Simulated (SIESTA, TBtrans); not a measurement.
**Transport through 21 atomic layers of GaP(001), P-terminated, between Pt(100) leads (relaxed at zero bias, lead layers held)**

A study of how the conductance of 21 atomic layers of GaP(001), P-terminated, between Pt(100) leads (relaxed at zero bias, lead layers held) changes with the level of theory. The current runs along the third cell vector; the first and last atoms are layers of the leads.

Program: SIESTA 5.4.2 and TBtrans 5.4.2. Level of theory: PBE, numerical atomic orbitals (DZP), PseudoDojo norm-conserving files converted to PSML; other levels are named step by step, in the first sound run; inputs show where later runs differ. Results are calculated unless marked as measured.

## (1) Starting point

The cell holds 47 atoms: 26 Pt, 11 P and 10 Ga. Cell: a = 3.970 Å, b = 3.970 Å, c = 53.972 Å, α = 90.0°, β = 90.0°, γ = 90.0°. Regions: left electrode layer, 8 atoms (8 Pt); scattering region, 31 atoms (10 Pt, 11 P and 10 Ga); right electrode layer, 8 atoms (8 Pt). The structure's axis is c.

## (2) Relaxation with the leads held

The cell was put together by a script, and a conductance hangs on how the channel binds, so the channel relaxes first, in a cell of fixed length. The input lists the atoms that are held; the electrode layers are among them, since they must match the electrode run.

Contents of RELAX.fdf:

```
SystemLabel RELAX
NumberOfAtoms 47
NumberOfSpecies 3
%block ChemicalSpeciesLabel
  1 78 Pt
  2 15 P
  3 31 Ga
%endblock ChemicalSpeciesLabel
LatticeConstant 1.0 Ang
%block LatticeVectors
  3.970000 0.000000 0.000000
  0.000000 3.970000 0.000000
  0.000000 0.000000 53.972452
%endblock LatticeVectors
AtomicCoordinatesFormat Ang
%block AtomicCoordinatesAndAtomicSpecies
  0.000000 0.000000 0.992500 1
  1.985000 1.985000 0.992500 1
  1.985000 0.000000 2.977500 1
  0.000000 1.985000 2.977500 1
  0.000000 0.000000 4.962500 1
  1.985000 1.985000 4.962500 1
  1.985000 0.000000 6.947500 1
  0.000000 1.985000 6.947500 1
  0.000000 0.000000 8.932500 1
  1.985000 1.985000 8.932500 1
  1.985000 0.000000 10.917500 1
  0.000000 1.985000 10.917500 1
  0.000000 0.000000 12.453688 2
  1.985000 0.000000 13.807692 3
  1.985000 1.985000 15.161696 2
  0.000000 1.985000 16.515700 3
  0.000000 0.000000 17.869703 2
  1.985000 0.000000 19.223707 3
  1.985000 1.985000 20.577711 2
  0.000000 1.985000 21.931715 3
  0.000000 0.000000 23.285718 2
  1.985000 0.000000 24.639722 3
  1.985000 1.985000 25.993726 2
  0.000000 1.985000 27.347730 3
  0.000000 0.000000 28.701733 2
  1.985000 0.000000 30.055737 3
  1.985000 1.985000 31.409741 2
  0.000000 1.985000 32.763744 3
  0.000000 0.000000 34.117748 2
  1.985000 0.000000 35.471752 3
  1.985000 1.985000 36.825756 2
  0.000000 1.985000 38.179759 3
  0.000000 0.000000 39.533763 2
  1.985000 0.000000 41.069952 1
  0.000000 1.985000 41.069952 1
  0.000000 0.000000 43.054952 1
  1.985000 1.985000 43.054952 1
  1.985000 0.000000 45.039952 1
  0.000000 1.985000 45.039952 1
  0.000000 0.000000 47.024952 1
  1.985000 1.985000 47.024952 1
  1.985000 0.000000 49.009952 1
  0.000000 1.985000 49.009952 1
  0.000000 0.000000 50.994952 1
  1.985000 1.985000 50.994952 1
  1.985000 0.000000 52.979952 1
  0.000000 1.985000 52.979952 1
%endblock AtomicCoordinatesAndAtomicSpecies
XC.Functional GGA
XC.Authors PBE
PAO.BasisSize DZP
PAO.EnergyShift 0.01 Ry
PAO.SplitNorm 0.15
Mesh.Cutoff 200 Ry
ElectronicTemperature 1200 K
Spin non-polarized
MaxSCFIterations 100
SCF.MustConverge false
SCF.DM.Tolerance 0.001
SCF.H.Tolerance 0.01 eV
SCF.Mixer.Method Pulay
SCF.Mixer.Weight 0.1
SCF.Mixer.History 8
WriteMullikenPop 1
%block kgrid.MonkhorstPack
  3 0 0 0.0
  0 3 0 0.0
  0 0 1 0.0
%endblock kgrid.MonkhorstPack
MD.TypeOfRun Broyden
MD.Steps 14
MD.MaxForceTol 0.1 eV/Ang
MD.MaxDispl 0.15 Ang
Geometry.Must.Converge false
WriteForces true
WriteMDXmol true
%block Geometry.Constraints
  atom [1 -- 8]
  atom [40 -- 47]
%endblock Geometry.Constraints
```

The run is started by

```console
> OMP_NUM_THREADS=1 mpirun -n 4 siesta RELAX.fdf > relax.out
```

Output:

```text
[set-up: chosen lines alone; mixer, timer, moment and ruler lines and repeats of a warning are left out throughout]
                           *  WELCOME TO SIESTA  *
reinit: Reading from file RELAX.fdf
reinit: System Label: RELAX
Semicore shell(s) with  8 electrons included in the valence for Pt
Semicore shell(s) with 10 electrons included in the valence for Ga
%block PAO.Basis                 # Define Basis set
# WARNING: This information might be incomplete!
Pt                    5                    # Species label, number of l-shells
 n=5   0   1                         # n, l, Nzeta
   2.496
   1.000
 n=6   0   2                         # n, l, Nzeta
   6.393      4.658
   1.000      1.000
 n=5   1   1                         # n, l, Nzeta
   2.949
   1.000
 n=6   1   1                         # n, l, Nzeta
   6.393
   1.000
 n=5   2   2                         # n, l, Nzeta
   4.859      3.270
   1.000      1.000
P                     2                    # Species label, number of l-shells
 n=3   0   2                         # n, l, Nzeta
   4.859      3.414
   1.000      1.000
 n=3   1   2 P   1                   # n, l, Nzeta, Polarization, NzetaPol
   6.081      4.321
   1.000      1.000
Ga                    4                    # Species label, number of l-shells
 n=4   0   2                         # n, l, Nzeta
   5.761      4.135
   1.000      1.000
 n=4   1   2                         # n, l, Nzeta
   7.969      5.866
   1.000      1.000
 n=3   2   1                         # n, l, Nzeta
   3.094
   1.000
 n=4   2   1                         # n, l, Nzeta
   7.969
   1.000
%endblock PAO.Basis
siesta: System type = bulk
initatomlists: Number of atoms, orbitals, and projectors:     47   817  1210
redata: Spin configuration                          = none
redata: Mesh Cutoff                                 =   200.0000 Ry
redata: Max. number of SCF Iter                     =      100
Total number of electrons:   653.000000
siesta: k-grid: Number of k-points = 5
  [ 1 -- 8 ]
  [ 40 -- 47 ]
                        Begin Broyden opt. move =      0
Attempting to read DM from file... Failed...
InitMesh: MESH = 36 x 36 x 480 = 622080
InitMesh: Mesh cutoff (required, used) =   200.000   218.595 Ry
[...]
iscf     Eharris(eV)        E_KS(eV)     FreeEng(eV)     dDmax    Ef(eV) dHmax(eV)
   scf:    1   -58513.633272   -96345.192848   -96346.580161  0.970888 -0.400044**********
   scf:    2  5274210.856520  1571575.206160  1571574.685706126.460032-49.009704**********
   scf:    3  -162162.406966    42371.565423    42369.801591126.942574 -1.175929**********
   scf:    4   -90049.905677   -60383.972606   -60384.479078 28.326551 -2.905685**********
   scf:    5  -129560.605760  -113080.412860  -113081.543634  2.018737 -2.888481360.436437
   scf:    6  -113838.219347  -113612.044360  -113613.248894  0.119733 -2.875619311.749637
   scf:    7  -115648.007740  -115025.081233  -115026.349280  0.254571 -2.704589121.131482
   scf:    8  -115007.154911  -115082.798762  -115084.030263  0.116958 -2.660078105.098675
   scf:    9  -115207.533561  -115199.623459  -115200.919087  0.146865 -2.659215 32.683435
   scf:   10  -113626.114357  -114637.621566  -114638.988663  0.107508 -2.985324201.616330
   scf:   11  -115376.796150  -115216.709086  -115218.075271  0.099139 -2.794730 33.671169
   scf:   12  -115228.796753  -115224.433525  -115225.787412  0.075408 -2.843290 28.034327
[... 97 or more further cycles, with the geometry moves between them ...]
   scf:    7  -115242.594377  -115242.568000  -115243.931513  0.003352 -2.846513  4.191172
   scf:    8  -115242.680157  -115242.644061  -115244.007009  0.002555 -2.847577  3.469484
   scf:    9  -115242.897864  -115242.801418  -115244.165446  0.003013 -2.849777  1.619673
   scf:   10  -115242.842036  -115242.823886  -115244.187900  0.000854 -2.851325  1.180313
   scf:   11  -115242.844118  -115242.844773  -115244.208358  0.001432 -2.855706  0.257226
   scf:   12  -115242.845623  -115242.845808  -115244.209625  0.000982 -2.855271  0.039655
   scf:   13  -115242.845742  -115242.845784  -115244.209633  0.000105 -2.855251  0.034365
   scf:   14  -115242.845841  -115242.845816  -115244.209639  0.000087 -2.855278  0.029292
   scf:   15  -115242.845720  -115242.845800  -115244.209562  0.000186 -2.855348  0.066279
   scf:   16  -115242.845643  -115242.845762  -115244.209619  0.000219 -2.855236  0.048070
   scf:   17  -115242.845678  -115242.845726  -115244.209603  0.000081 -2.855210  0.055967
   scf:   18  -115242.845904  -115242.845833  -115244.209652  0.000208 -2.855279  0.009586
SCF Convergence by DM+H criterion
max |DM_out - DM_in|         :     0.0002079733
max |H_out - H_in|      (eV) :     0.0095862326
SCF cycle converged after 18 iterations
[...]
siesta: E_KS(eV) =          -115242.8458
[...]
Max    0.060604    constrained
[...]
outcoor: Relaxed atomic coordinates (Ang):
[...]
siesta: Final energy (eV):
siesta:  Band Struct. =  -18149.419327
siesta:       Kinetic =   44175.592203
siesta:       Hartree =  637026.658946
siesta:         Edftu =       0.000000
siesta:       Eso     =       0.000000
siesta:    Ext. field =       0.000000
siesta:         Exch. =  -21733.666253
siesta:         Corr. =   -1385.400686
siesta:     Bulk bias =       0.000000
siesta:   Exch.-corr. =  -23119.066939
siesta:  Ion-electron =-1319990.324116
siesta:       Ion-ion =  546664.294073
siesta:       Ekinion =       0.000000
siesta: D3 dispersion =       0.000000
siesta:         Total = -115242.845833
siesta:         Fermi =      -2.855279
[...]
WARNING: BASIS_ENTHALPY and BASIS_HARRIS_ENTHALPY files are deprecated. They will be removed in future releases.
[...]
Job completed
Job completed
```

The job ended after 11 min (4 MPI ranks of Arm Neoverse V1, shared host; peak memory 1.3 GiB).

The steps of the relaxation:

```csv
step,energy less that of the first step (eV)
1,0.0000
2,-0.1791
3,-0.3497
4,-0.3751
```

The atoms that moved most (Å):

```csv
atom,dx,dy,dz,length
Pt12,0.000,0.000,0.131,0.131
Pt34,0.000,0.000,-0.129,0.129
P33,0.000,0.000,0.090,0.090
P13,0.000,0.000,-0.090,0.090
Pt37,0.000,0.000,0.032,0.032
Pt9,0.000,0.000,0.028,0.028
Pt10,0.000,0.000,-0.027,0.027
Ga14,0.000,0.000,0.026,0.026
```

This step gave:

```
free energy                            : -115244.2097 eV
Fermi energy                           : -2.855 eV
orbitals                               : 817
largest force component on a free atom : 0.06060 eV/Å
geometry steps                         : 5
```

The path lists 4 of the run's 5 geometries; the energy of the last one is missing from the table. From the first geometry to the last the energy changes by -0.378 eV.

## (3) Bulk run of the lead

This step: PBE, numerical atomic orbitals (DZP), PseudoDojo norm-conserving files converted to PSML; periodic bulk run (SIESTA 5.4.2).

System of this step: principal layer of the lead. The cell holds 8 atoms: 8 Pt. Its edges and angles: a = 3.970 Å, b = 3.970 Å, c = 7.940 Å, α = 90.0°, β = 90.0°, γ = 90.0°. The structure's axis is c.

First the electrode alone: a periodic run of one principal layer, saved for the self-energies. Its Fermi level is the reference for all that follows.

Contents of ELEC.fdf:

```
SystemLabel ELEC
NumberOfAtoms 8
NumberOfSpecies 3
%block ChemicalSpeciesLabel
  1 78 Pt
  2 15 P
  3 31 Ga
%endblock ChemicalSpeciesLabel
LatticeConstant 1.0 Ang
%block LatticeVectors
  3.970000 0.000000 0.000000
  0.000000 3.970000 0.000000
  0.000000 0.000000 7.940000
%endblock LatticeVectors
AtomicCoordinatesFormat Ang
%block AtomicCoordinatesAndAtomicSpecies
  0.000000 0.000000 0.992500 1
  1.985000 1.985000 0.992500 1
  1.985000 0.000000 2.977500 1
  0.000000 1.985000 2.977500 1
  0.000000 0.000000 4.962500 1
  1.985000 1.985000 4.962500 1
  1.985000 0.000000 6.947500 1
  0.000000 1.985000 6.947500 1
%endblock AtomicCoordinatesAndAtomicSpecies
XC.Functional GGA
XC.Authors PBE
PAO.BasisSize DZP
PAO.EnergyShift 0.01 Ry
PAO.SplitNorm 0.15
Mesh.Cutoff 300 Ry
ElectronicTemperature 300 K
Spin non-polarized
MaxSCFIterations 200
SCF.MustConverge true
SCF.DM.Tolerance 0.0001
SCF.H.Tolerance 0.001 eV
SCF.Mixer.Method Pulay
SCF.Mixer.Weight 0.05
SCF.Mixer.History 10
WriteMullikenPop 1
%block kgrid.MonkhorstPack
  6 0 0 0.0
  0 6 0 0.0
  0 0 12 0.0
%endblock kgrid.MonkhorstPack
Diag.ParallelOverK true
TS.HS.Save true
TS.DE.Save true
```

The run is started by

```console
> OMP_NUM_THREADS=1 mpirun -n 4 siesta ELEC.fdf > periodic.lead.out
```

Output:

```text
[set-up: chosen lines alone; mixer, timer, moment and ruler lines and repeats of a warning are left out throughout]
                           *  WELCOME TO SIESTA  *
reinit: Reading from file ELEC.fdf
reinit: System Label: ELEC
Semicore shell(s) with  8 electrons included in the valence for Pt
Semicore shell(s) with 10 electrons included in the valence for Ga
%block PAO.Basis                 # Define Basis set
# WARNING: This information might be incomplete!
Pt                    5                    # Species label, number of l-shells
 n=5   0   1                         # n, l, Nzeta
   2.496
   1.000
 n=6   0   2                         # n, l, Nzeta
   6.393      4.658
   1.000      1.000
 n=5   1   1                         # n, l, Nzeta
   2.949
   1.000
 n=6   1   1                         # n, l, Nzeta
   6.393
   1.000
 n=5   2   2                         # n, l, Nzeta
   4.859      3.270
   1.000      1.000
P                     2                    # Species label, number of l-shells
 n=3   0   2                         # n, l, Nzeta
   4.859      3.414
   1.000      1.000
 n=3   1   2 P   1                   # n, l, Nzeta, Polarization, NzetaPol
   6.081      4.321
   1.000      1.000
Ga                    4                    # Species label, number of l-shells
 n=4   0   2                         # n, l, Nzeta
   5.761      4.135
   1.000      1.000
 n=4   1   2                         # n, l, Nzeta
   7.969      5.866
   1.000      1.000
 n=3   2   1                         # n, l, Nzeta
   3.094
   1.000
 n=4   2   1                         # n, l, Nzeta
   7.969
   1.000
%endblock PAO.Basis
siesta: System type = bulk
initatomlists: Number of atoms, orbitals, and projectors:      8   152   256
redata: Spin configuration                          = none
redata: Mesh Cutoff                                 =   300.0000 Ry
redata: Max. number of SCF Iter                     =      200
Total number of electrons:   144.000000
siesta: k-grid: Number of k-points = 240
Attempting to read DM from file... Failed...
InitMesh: MESH = 48 x 48 x 90 = 207360
InitMesh: Mesh cutoff (required, used) =   300.000   355.096 Ry
[...]
iscf     Eharris(eV)        E_KS(eV)     FreeEng(eV)     dDmax    Ef(eV) dHmax(eV)
   scf:    1   -28371.001536   -28402.037321   -28402.083180  1.027313  0.496707  9.483037
   scf:    2   -28408.960358   -28405.549896   -28405.597228  0.077812  0.240140  8.502140
   scf:    3   -28426.198487   -28419.795883   -28419.850000  0.588961 -2.025428  0.091229
   scf:    4   -28419.802700   -28419.802362   -28419.856466  0.012994 -1.971259  0.135928
   scf:    5   -28419.803945   -28419.803296   -28419.858202  0.009676 -2.037787  0.019778
   scf:    6   -28419.803187   -28419.803258   -28419.858226  0.001576 -2.046958  0.004185
   scf:    7   -28419.803324   -28419.803306   -28419.858224  0.001107 -2.043337  0.010345
mix: Pulay -- inversion failed, > SVD [rank/size] 4 / 6
   scf:    8   -28419.803288   -28419.803299   -28419.858240  0.000421 -2.045096  0.004032
   scf:    9   -28419.803299   -28419.803299   -28419.858240  0.000018 -2.045238  0.003783
   scf:   10   -28419.803299   -28419.803299   -28419.858240  0.000015 -2.045368  0.003570
   scf:   11   -28419.803299   -28419.803299   -28419.858240  0.000014 -2.045493  0.003366
   scf:   12   -28419.803261   -28419.803280   -28419.858241  0.000301 -2.047589  0.000634
   scf:   13   -28419.803315   -28419.803298   -28419.858241  0.000083 -2.047556  0.000005
SCF Convergence by DM+H criterion
max |DM_out - DM_in|         :     0.0000826016
max |H_out - H_in|      (eV) :     0.0000046204
SCF cycle converged after 13 iterations
[...]
siesta: E_KS(eV) =           -28419.8033
[...]
Max    0.005217    constrained
[...]
siesta: Final energy (eV):
siesta:  Band Struct. =   -4671.348096
siesta:       Kinetic =    8101.955368
siesta:       Hartree =    4255.778711
siesta:         Edftu =       0.000000
siesta:       Eso     =       0.000000
siesta:    Ext. field =       0.000000
siesta:         Exch. =   -4856.082857
siesta:         Corr. =    -313.937265
siesta:     Bulk bias =       0.000000
siesta:   Exch.-corr. =   -5170.020122
siesta:  Ion-electron =  -17578.803675
siesta:       Ion-ion =  -18028.713579
siesta:       Ekinion =       0.000000
siesta: D3 dispersion =       0.000000
siesta:         Total =  -28419.803298
siesta:         Fermi =      -2.047556
[...]
WARNING: BASIS_ENTHALPY and BASIS_HARRIS_ENTHALPY files are deprecated. They will be removed in future releases.
[...]
Mulliken Atomic Populations:
Atom #   charge [q] valence [e]  Species
     1     0.000000   18.000000  Pt
     2     0.000000   18.000000  Pt
     3     0.000000   18.000000  Pt
     4     0.000000   18.000000  Pt
     5    -0.000000   18.000000  Pt
     6    -0.000000   18.000000  Pt
     7    -0.000000   18.000000  Pt
     8    -0.000000   18.000000  Pt
--------------------
 Total     0.000000
[...]
Job completed
Job completed
```

Wall time 25 s (4 MPI ranks); peak memory 0.83 GiB.

Numbers from this step:

- free energy: -28419.8582 eV
- Fermi energy: -2.048 eV
- orbitals: 152
- largest coupling past the next principal layer: 0 eV

SIESTA lists orbital radii in bohr. The longest on the lead's atoms, 6.39 bohr, is 3.38 Å, so two such orbitals overlap up to 6.77 Å; the nearest atoms of layers two apart are 10.12 Å apart. The projectors of the pseudopotentials let the Hamiltonian reach a little farther than the overlap.

The open system couples each principal layer to its neighbours alone. The stored Hamiltonian has no element past the next layer.

(Continued in part 2 of 3.)

[Logs are printed without paths, hosts, clocks, repeated set-up lines and the standing remarks that a program may print on its own settings, such as how far it seeks lower states.]

[Hosts, paths, dates, database ids (printed as entryN), source tags and the programs' standing remarks are cut or masked in the printed files.]

[The hand estimate by Mott's formula is printed only where it lies within 25 % of the full integral.]
